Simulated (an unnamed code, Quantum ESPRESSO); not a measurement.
# Charging alpha-Ga2S3 ferroelectric layer, 1 layer, part 2 of 5

Wanted: the capacitance of alpha-Ga2S3 ferroelectric layer, 1 layer by the effective screening medium.

Quantum ESPRESSO 7.5; plane-wave DFT, PBEsol, GBRV ultrasoft pseudopotentials; geometry by the unnamed code with PAW datasets.

So far: The starting structure; Geometry from the unnamed code.

### 3. SCF with pw.x: charge -0.0346 e

ESM with bc3 puts vacuum below and a metal electrode at the cell's upper end, z = c/2, which holds the counter charge and sets the zero of potential. tot_charge counts missing electrons, so a negative value adds electrons. The energies and forces that the log prints for charged cells are not used here.

Level of this step: plane-wave DFT, PBEsol, GBRV ultrasoft pseudopotentials (Quantum ESPRESSO 7.5).

Input file q0.in:

```
&control
  prefix = 'q0'
  outdir = './out'
  pseudo_dir = './pseudo'
  calculation = 'scf'
  tprnfor = .true.
/
&system
  ibrav = 0
  nat = 5
  ntyp = 2
  ecutwfc = 40
  ecutrho = 200
  occupations = 'smearing'
  smearing = 'fd'
  degauss = 0.004
  assume_isolated = 'esm'
  esm_bc = 'bc3'
  tot_charge = -0.0346
/
&electrons
  conv_thr = 1e-08
  mixing_beta = 0.4
  electron_maxstep = 120
  mixing_mode = 'local-TF'
/
ATOMIC_SPECIES
  S   32.0600  s_pbesol_v1.4.uspp.F.UPF
  Ga  69.7230  ga_pbesol_v1.4.uspp.F.UPF
CELL_PARAMETERS angstrom
  3.64441081233676 0.00000000000000 -0.00000000000000
  -1.82220540616838 3.15615234531031 -0.00000000000000
  -0.00000000000000 -0.00000000000000 22.20428548600000
ATOMIC_POSITIONS crystal
  S   -0.000000000000 -0.000000000000 -0.089021967709
  Ga  0.333333333333 0.666666666667 -0.041585929474
  S   0.333333333333 0.666666666667 0.058233054488
  Ga  0.666666666667 0.333333333333 0.127831873788
  S   -0.000000000000 -0.000000000000 0.179094670173
K_POINTS automatic
  24 24 1 0 0 0
```

Command:

```sh
$ OMP_NUM_THREADS=1 mpirun -n 4 pw.x -nk 4 -in q0.in > q0.out
```

What it wrote:

```text
Program PWSCF v.7.5 starts
[citation notice left out]

     Parallel version (MPI & OpenMP), running on       4 processor cores
     Number of MPI processes:                 4
     Threads/MPI process:                     1

     MPI processes distributed on     1 nodes
[...]
Current dimensions of program PWSCF are:
     Max number of different atomic species (ntypx) = 10
     Max number of k-points (npk) =  40000
     Max angular momentum in pseudopotentials (lmaxx) =  4
     Message from routine setup:
     using ibrav=0 with symmetry is DISCOURAGED, use correct ibrav instead

     K-points division:     npool     =       4
     Subspace diagonalization in iterative solution of the eigenvalue problem:
     a serial algorithm will be used

     G-vector sticks info
     --------------------
     sticks:   dense  smooth     PW     G-vecs:    dense   smooth      PW
     Sum         649     517    163                82377    58753    9735

     Using Slab Decomposition

     bravais-lattice index     =            0
     lattice parameter (alat)  =       6.8869  a.u.
     unit-cell volume          =    1723.5294 (a.u.)^3
     number of atoms/cell      =            5
     number of atomic types    =            2
     number of electrons       =        56.03
     number of Kohn-Sham states=           34
     kinetic-energy cutoff     =      40.0000  Ry
     charge density cutoff     =     200.0000  Ry
     scf convergence threshold =      1.0E-08
     mixing beta               =       0.4000
     number of iterations used =            8  local-TF  mixing
     Exchange-correlation= SLA  PW   PSX  PSC
                           (   1   4  10   8   0   0   0)

     Effective Screening Medium Method
     =================================
     Boundary Conditions: Vacuum-Slab-Metal
     total charge in unit cell        =  -0.0346
     grid points for fit at edges     =        4

     celldm(1)=   6.886938  celldm(2)=   0.000000  celldm(3)=   0.000000
     celldm(4)=   0.000000  celldm(5)=   0.000000  celldm(6)=   0.000000

     crystal axes: (cart. coord. in units of alat)
               a(1) = (   1.000000   0.000000  -0.000000 )
               a(2) = (  -0.500000   0.866025  -0.000000 )
               a(3) = (  -0.000000  -0.000000   6.092696 )

     reciprocal axes: (cart. coord. in units 2 pi/alat)
               b(1) = (  1.000000  0.577350  0.000000 )
               b(2) = (  0.000000  1.154701  0.000000 )
               b(3) = (  0.000000  0.000000  0.164131 )

     PseudoPot. # 1 for S  read from file:
     ./pseudo/s_pbesol_v1.4.uspp.F.UPF
     Pseudo is Ultrasoft + core correction, Zval =  6.0
     Generated by new atomic code, or converted to UPF format
     Using radial grid of  907 points,  6 beta functions with:
                l(1) =   0
                l(2) =   0
                l(3) =   1
                l(4) =   1
                l(5) =   2
                l(6) =   2
     Q(r) pseudized with  8 coefficients,  rinner =    1.300   1.300   1.300
                                                       1.300   1.300

     PseudoPot. # 2 for Ga read from file:
     ./pseudo/ga_pbesol_v1.4.uspp.F.UPF
     Pseudo is Ultrasoft + core correction, Zval = 19.0
     Generated by new atomic code, or converted to UPF format
     Using radial grid of  871 points,  6 beta functions with:
                l(1) =   0
                l(2) =   0
                l(3) =   1
                l(4) =   1
                l(5) =   2
                l(6) =   2
     Q(r) pseudized with  8 coefficients,  rinner =    1.250   1.250   1.250
                                                       1.250   1.250

     atomic species   valence    mass     pseudopotential
     S                 6.00    32.06000     S ( 1.00)
     Ga               19.00    69.72300     Ga( 1.00)

      6 Sym. Ops. (no inversion) found

   Cartesian axes

     site n.     atom                  positions (alat units)
         1        S      tau(   1) = (   0.0000000   0.0000000  -0.5423837  )
         2        Ga     tau(   2) = (  -0.0000000   0.5773503  -0.2533704  )
         3        S      tau(   3) = (  -0.0000000   0.5773503   0.3547963  )
         4        Ga     tau(   4) = (   0.5000000   0.2886751   0.7788407  )
         5        S      tau(   5) = (   0.0000000  -0.0000000   1.0911693  )

     number of k points=    61  Fermi-Dirac smearing, width (Ry)=  0.0040
                       cart. coord. in units 2pi/alat
        k(    1) = (   0.0000000   0.0000000   0.0000000), wk =   0.0034722
        k(    2) = (   0.0000000   0.0481125   0.0000000), wk =   0.0208333
        k(    3) = (   0.0000000   0.0962250   0.0000000), wk =   0.0208333
        k(    4) = (   0.0000000   0.1443376   0.0000000), wk =   0.0208333
        k(    5) = (   0.0000000   0.1924501   0.0000000), wk =   0.0208333
        k(    6) = (   0.0000000   0.2405626   0.0000000), wk =   0.0208333
        k(    7) = (   0.0000000   0.2886751   0.0000000), wk =   0.0208333
        k(    8) = (   0.0000000   0.3367877   0.0000000), wk =   0.0208333
        k(    9) = (   0.0000000   0.3849002   0.0000000), wk =   0.0208333
        k(   10) = (   0.0000000   0.4330127   0.0000000), wk =   0.0208333
[...]
k(   61) = (   0.3333333   0.5773503   0.0000000), wk =   0.0069444

     Dense  grid:    82377 G-vectors     FFT dimensions: (  32,  32, 192)

     Smooth grid:    58753 G-vectors     FFT dimensions: (  27,  27, 180)

     Initial potential from superposition of free atoms

     starting charge      53.9999, renormalised to      56.0346

     negative rho (up, down):  2.417E-03 0.000E+00
     Starting wfcs are   36 randomized atomic wfcs

     Self-consistent Calculation

     iteration #  1     ecut=    40.00 Ry     beta= 0.40
     Davidson diagonalization with overlap
     ethr =  1.00E-02,  avg # of iterations =  6.0

     negative rho (up, down):  7.564E-03 0.000E+00

     total energy              =    -902.75181873 Ry
     estimated scf accuracy    <       4.75456584 Ry

     iteration #  2     ecut=    40.00 Ry     beta= 0.40
[...]
negative rho (up, down):  3.445E-02 0.000E+00

[...]
total energy              =    -901.66132131 Ry
     estimated scf accuracy    <       2.22524293 Ry

[...]
c_bands:  1 eigenvalues not converged
     c_bands:  1 eigenvalues not converged
     c_bands:  1 eigenvalues not converged
     c_bands:  1 eigenvalues not converged
     c_bands:  1 eigenvalues not converged
     c_bands:  1 eigenvalues not converged
[...]
negative rho (up, down):  2.622E-03 0.000E+00

[...]
total energy              =    -902.25197787 Ry
     estimated scf accuracy    <       0.00013419 Ry

     iteration # 14     ecut=    40.00 Ry     beta= 0.40
[...]
c_bands:  1 eigenvalues not converged
     c_bands:  1 eigenvalues not converged
     c_bands:  1 eigenvalues not converged
     c_bands:  1 eigenvalues not converged
     c_bands:  1 eigenvalues not converged
     c_bands:  1 eigenvalues not converged
[...]
negative rho (up, down):  2.957E-03 0.000E+00

[...]
total energy              =    -902.25142495 Ry
     estimated scf accuracy    <       0.00008248 Ry

[...]
iteration # 18     ecut=    40.00 Ry     beta= 0.40
[...]
c_bands:  1 eigenvalues not converged
     c_bands:  2 eigenvalues not converged
     c_bands:  1 eigenvalues not converged
     c_bands:  1 eigenvalues not converged
     c_bands:  1 eigenvalues not converged
     c_bands:  1 eigenvalues not converged
[...]
negative rho (up, down):  4.095E-04 0.000E+00

[...]
total energy              =    -902.24983061 Ry
     estimated scf accuracy    <       0.00000846 Ry

     iteration # 19     ecut=    40.00 Ry     beta= 0.40
[...]
c_bands:  1 eigenvalues not converged
     c_bands:  1 eigenvalues not converged
     c_bands:  1 eigenvalues not converged
     c_bands:  1 eigenvalues not converged
     c_bands:  1 eigenvalues not converged
     c_bands:  1 eigenvalues not converged
     c_bands:  1 eigenvalues not converged
     c_bands:  1 eigenvalues not converged
     c_bands:  1 eigenvalues not converged
     c_bands:  1 eigenvalues not converged
[...]
negative rho (up, down):  2.728E-04 0.000E+00

[...]
total energy              =    -902.24992132 Ry
     estimated scf accuracy    <       0.00000298 Ry

     iteration # 20     ecut=    40.00 Ry     beta= 0.40
[...]
c_bands:  1 eigenvalues not converged
[...]
negative rho (up, down):  3.363E-04 0.000E+00

[...]
total energy              =    -902.25035154 Ry
     estimated scf accuracy    <       0.00000212 Ry

     iteration # 21     ecut=    40.00 Ry     beta= 0.40
[...]
c_bands:  1 eigenvalues not converged
[...]
negative rho (up, down):  3.000E-04 0.000E+00

[...]
total energy              =    -902.25031039 Ry
     estimated scf accuracy    <       0.00000044 Ry

     iteration # 22     ecut=    40.00 Ry     beta= 0.40
[...]
c_bands:  1 eigenvalues not converged
[...]
negative rho (up, down):  3.163E-04 0.000E+00

[...]
total energy              =    -902.25020885 Ry
     estimated scf accuracy    <       0.00000018 Ry

     iteration # 23     ecut=    40.00 Ry     beta= 0.40
[...]
c_bands:  1 eigenvalues not converged
[...]
negative rho (up, down):  3.543E-04 0.000E+00

[...]
total energy              =    -902.25017617 Ry
     estimated scf accuracy    <       0.00000006 Ry

     iteration # 24     ecut=    40.00 Ry     beta= 0.40
[...]
negative rho (up, down):  3.475E-04 0.000E+00

[...]
total energy              =    -902.25019350 Ry
     estimated scf accuracy    <       0.00000002 Ry

     iteration # 25     ecut=    40.00 Ry     beta= 0.40
[...]
negative rho (up, down):  3.432E-04 0.000E+00

[...]
End of self-consistent calculation

          k = 0.0000 0.0000 0.0000 (  7243 PWs)   bands (ev):

   -97.6197 -97.6197 -97.5842 -96.8186 -96.8001 -96.8001 -18.4056 -18.2528
   -18.2528 -18.1532 -18.1532 -17.4947 -17.4351 -17.4351 -17.4185 -17.3408
   -17.3408 -16.5782 -15.1688  -9.5308  -6.8606  -5.1221  -5.1221  -4.5178
    -3.8373  -3.8373  -3.6271  -3.6271  -1.8147  -0.6518   0.8721   1.2094
     1.5798   1.6806

          k = 0.0000 0.0481 0.0000 (  7264 PWs)   bands (ev):

   -97.6198 -97.6197 -97.5842 -96.8187 -96.8002 -96.8001 -18.4059 -18.2584
   -18.2520 -18.1544 -18.1532 -17.4780 -17.4438 -17.4344 -17.4046 -17.3413
   -17.3406 -16.5621 -15.1541  -9.5217  -6.8673  -5.2592  -5.1499  -4.5207
    -4.0288  -3.9283  -3.6527  -3.5722  -1.6969  -0.5501   0.9708   1.2337
     1.4397   1.6431

          k = 0.0000 0.0962 0.0000 (  7272 PWs)   bands (ev):

   -97.6198 -97.6198 -97.5843 -96.8187 -96.8002 -96.8002 -18.4069 -18.2732
   -18.2495 -18.1574 -18.1529 -17.4699 -17.4327 -17.4322 -17.3631 -17.3402
   -17.3400 -16.5137 -15.1112  -9.4963  -6.8944  -5.6042  -5.2290  -4.5995
    -4.3749  -4.1027  -3.8037  -3.5022  -1.4154  -0.3200   1.1276   1.2930
     1.3245   1.8859

          k = 0.0000 0.1443 0.0000 (  7310 PWs)   bands (ev):

   -97.6200 -97.6198 -97.5843 -96.8187 -96.8004 -96.8002 -18.4101 -18.2919
   -18.2456 -18.1610 -18.1524 -17.4907 -17.4290 -17.4101 -17.3478 -17.3389
   -17.2605 -16.4333 -15.0433  -9.4610  -6.9686  -6.0387  -5.3490  -5.0163
    -4.4937  -4.3044  -4.0311  -3.4624  -1.1062  -0.1314   0.9633   1.4187
     1.5728   1.9928

          k = 0.0000 0.1925 0.0000 (  7324 PWs)   bands (ev):

   -97.6201 -97.6199 -97.5843 -96.8187 -96.8005 -96.8003 -18.4173 -18.3089
   -18.2408 -18.1647 -18.1516 -17.5168 -17.4252 -17.3947 -17.3498 -17.3370
   -17.1216 -16.3219 -14.9556  -9.4286  -7.1512  -6.4483  -5.5127  -5.4961
    -4.6095  -4.5159  -4.2195  -3.4547  -0.8933  -0.1264   0.8434   1.5624
     1.7853   2.1334

          k = 0.0000 0.2406 0.0000 (  7340 PWs)   bands (ev):

   -97.6201 -97.6199 -97.5843 -96.8187 -96.8005 -96.8003 -18.4297 -18.3201
   -18.2355 -18.1684 -18.1503 -17.5452 -17.4212 -17.3831 -17.3513 -17.3344
   -16.9521 -16.1819 -14.8550  -9.4216  -7.4933  -6.7624  -5.9507  -5.6560
    -4.8124  -4.7253  -4.3016  -3.4729  -0.8625  -0.2502   0.7393   1.7539
     1.9666   2.3270

[...]
the Fermi energy is    -1.7161 ev

!    total energy              =    -902.25019568 Ry
     estimated scf accuracy    <          4.0E-09 Ry
     smearing contrib. (-TS)   =      -0.00032487 Ry
     internal energy E=F+TS    =    -902.24987082 Ry

     The total energy is F=E-TS. E is the sum of the following terms:
     one-electron contribution =  -32993.20992196 Ry
     hartree contribution      =   16495.51878969 Ry
     xc contribution           =    -121.08354260 Ry
     ewald contribution        =   15716.52480406 Ry

     convergence has been achieved in  25 iterations

     negative rho (up, down):  3.432E-04 0.000E+00

     Forces acting on atoms (cartesian axes, Ry/au):

     atom    1 type  1   force =     0.00000000   -0.00000000    0.00999055
     atom    2 type  2   force =     0.00000000    0.00000000   -0.00143205
     atom    3 type  1   force =     0.00000000   -0.00000000    0.00453293
     atom    4 type  2   force =     0.00000000    0.00000000   -0.00572362
     atom    5 type  1   force =     0.00000000    0.00000000   -0.00638917

     Total force =     0.014000     Total SCF correction =     0.000607

[...]
=------------------------------------------------------------------------------=
   JOB DONE.
=------------------------------------------------------------------------------=
[...]
```

Read from the output:

| Item | Value |
| --- | --- |
| Fermi energy | -1.716 eV |
| vacuum line at the lower end of the cell, over the Fermi level | 3.803 eV |
| slope of the potential above | -0.5440 eV/Å |
| vacuum line at the upper end of the cell, over the Fermi level | 1.717 eV |

Electrostatic potential energy of an electron; zero at the Fermi level. Table of potential energy, planar mean by z:

```tsv
z (Å)	potential energy, planar mean (eV)
-11.0	3.80
-10.5	3.80
-10.0	3.80
-9.5	3.80
-9.0	3.80
-8.5	3.80
-8.0	3.80
-7.5	3.80
-7.0	3.80
-6.5	3.80
-6.0	3.80
-5.5	3.80
-5.0	3.80
-4.5	3.79
-4.0	3.73
-3.5	3.44
-3.0	2.08
-2.5	-3.91
-2.0	-12.4
-1.5	-11.3
-1.0	-10.6
-0.5	-6.56
0.0	0.114
0.5	0.380
1.0	-7.03
1.5	-8.75
2.0	-3.31
2.5	-7.32
3.0	-9.31
3.5	-8.90
4.0	-10.8
4.5	-2.64
5.0	3.19
5.5	4.35
6.0	4.40
6.5	4.20
7.0	3.94
7.5	3.68
8.0	3.40
8.5	3.13
9.0	2.86
9.5	2.59
10.0	2.32
10.5	2.04
```

The run needed 25 iterations to bring the estimated error under 1e-08 Ry.

Inside the slab this potential holds the local part of the pseudopotentials, which can be repulsive at the nuclei; only its value in the vacuum has a meaning of its own.

Gauss's law asks for a slope of 180.95 q/A = -0.544 eV/Å in the gap; the run gives -0.544.

### 4. Ground state: charge -0.0173 e

The charge is stepped; where the run before has converged, its density is the start.

q1.in is the input of step 3 with these lines changed:

```diff
@@ -1,3 +1,3 @@
 &control
-  prefix = 'q0'
+  prefix = 'q1'
   outdir = './out'
@@ -18,3 +18,3 @@
   esm_bc = 'bc3'
-  tot_charge = -0.0346
+  tot_charge = -0.0173
 /
@@ -25,2 +25,3 @@
   mixing_mode = 'local-TF'
+  startingpot = 'file'
 /
```

Command:

```sh
$ cp -r out/q0.save out/q1.save
$ OMP_NUM_THREADS=1 mpirun -n 4 pw.x -nk 4 -in q1.in > q1.out
```

What it wrote:

```text
[banner, memory and clock lines left out]
Program PWSCF v.7.5 starts
[...]
Message from routine setup:
[...]
number of electrons       =        56.02
     number of Kohn-Sham states=           34
     kinetic-energy cutoff     =      40.0000  Ry
     charge density cutoff     =     200.0000  Ry
[...]
number of k points=    61  Fermi-Dirac smearing, width (Ry)=  0.0040
[...]
Dense  grid:    82377 G-vectors     FFT dimensions: (  32,  32, 192)
[...]
The initial density is read from file :
[...]
negative rho (up, down):  3.431E-04 0.000E+00
     Starting wfcs are   36 randomized atomic wfcs
[...]
negative rho (up, down):  2.485E-04 0.000E+00
[...]
estimated scf accuracy    <       0.02170674 Ry
[...]
negative rho (up, down):  2.460E-04 0.000E+00
[...]
estimated scf accuracy    <       0.01475064 Ry
[...]
negative rho (up, down):  2.411E-04 0.000E+00
[...]
estimated scf accuracy    <       0.00143763 Ry
[...]
negative rho (up, down):  1.972E-04 0.000E+00
[...]
estimated scf accuracy    <       0.00153161 Ry
[...]
negative rho (up, down):  6.278E-05 0.000E+00
[...]
estimated scf accuracy    <       0.00060285 Ry
[...]
negative rho (up, down):  8.655E-05 0.000E+00
[...]
estimated scf accuracy    <       0.00017290 Ry
[...]
negative rho (up, down):  9.032E-05 0.000E+00
[...]
estimated scf accuracy    <       0.00005259 Ry
[...]
negative rho (up, down):  6.361E-05 0.000E+00
[...]
estimated scf accuracy    <       0.00002633 Ry
[...]
negative rho (up, down):  7.510E-05 0.000E+00
[...]
estimated scf accuracy    <       0.00003133 Ry
[...]
negative rho (up, down):  1.407E-04 0.000E+00
[...]
estimated scf accuracy    <       0.00003127 Ry
[...]
negative rho (up, down):  1.904E-04 0.000E+00
[...]
estimated scf accuracy    <       0.00000709 Ry
[...]
negative rho (up, down):  1.871E-04 0.000E+00
[...]
estimated scf accuracy    <       0.00000196 Ry
[...]
negative rho (up, down):  1.850E-04 0.000E+00
[...]
estimated scf accuracy    <       0.00000196 Ry
[...]
negative rho (up, down):  3.174E-04 0.000E+00
[...]
estimated scf accuracy    <       0.00000094 Ry
[...]
negative rho (up, down):  3.262E-04 0.000E+00
[...]
estimated scf accuracy    <       0.00000170 Ry
[...]
negative rho (up, down):  3.335E-04 0.000E+00
[...]
estimated scf accuracy    <       0.00000141 Ry
[...]
negative rho (up, down):  3.419E-04 0.000E+00
[...]
estimated scf accuracy    <       0.00000040 Ry
[...]
negative rho (up, down):  3.355E-04 0.000E+00
[...]
estimated scf accuracy    <       0.00000010 Ry
[...]
negative rho (up, down):  3.344E-04 0.000E+00
[...]
estimated scf accuracy    <       0.00000004 Ry
[...]
negative rho (up, down):  3.341E-04 0.000E+00
[...]
estimated scf accuracy    <       0.00000003 Ry
[...]
negative rho (up, down):  3.350E-04 0.000E+00
[...]
estimated scf accuracy    <       0.00000004 Ry
[...]
negative rho (up, down):  3.346E-04 0.000E+00
[...]
estimated scf accuracy    <       0.00000005 Ry
[...]
negative rho (up, down):  3.339E-04 0.000E+00
[...]
estimated scf accuracy    <       0.00000005 Ry
[...]
negative rho (up, down):  3.394E-04 0.000E+00
[...]
estimated scf accuracy    <       0.00000004 Ry
[...]
negative rho (up, down):  3.426E-04 0.000E+00
[...]
estimated scf accuracy    <       0.00000001 Ry
[...]
negative rho (up, down):  3.523E-04 0.000E+00
[...]
the Fermi energy is    -3.4504 ev
!    total energy              =    -902.24691601 Ry
     estimated scf accuracy    <          6.5E-09 Ry
     smearing contrib. (-TS)   =      -0.00019543 Ry
     internal energy E=F+TS    =    -902.24672058 Ry
[...]
one-electron contribution =  -32986.28154732 Ry
     hartree contribution      =   16488.58436342 Ry
     xc contribution           =    -121.07434074 Ry
     ewald contribution        =   15716.52480406 Ry
     convergence has been achieved in  26 iterations
     negative rho (up, down):  3.523E-04 0.000E+00
[...]
Total force =     0.013194     Total SCF correction =     0.000636
[...]
```

Read from the output:

- Fermi energy: -3.450 eV
- vacuum line at the lower end of the cell, over the Fermi level: 3.827 eV
- slope of the potential above: -0.2720 eV/Å
- vacuum line at the upper end of the cell, over the Fermi level: 3.451 eV

The electrode's potential over the Fermi level goes from 1.717 to 3.451 eV, the far face's from 3.803 to 3.827 eV.

[end of part 2 of 5]

[Logs are printed without paths, hosts, clocks, repeated set-up lines and the standing remarks that a program may print on its own settings, such as how far it seeks lower states.]

[Hosts, paths, dates, database ids (printed as entryN), source tags and the programs' standing remarks are cut or masked in the printed files.]

[Maps of the electrostatic potential energy from the unnamed code leave out the sawtooth potential of an applied field or a dipole correction, so their vacuum need not be flat; planar profiles and work functions include it.]
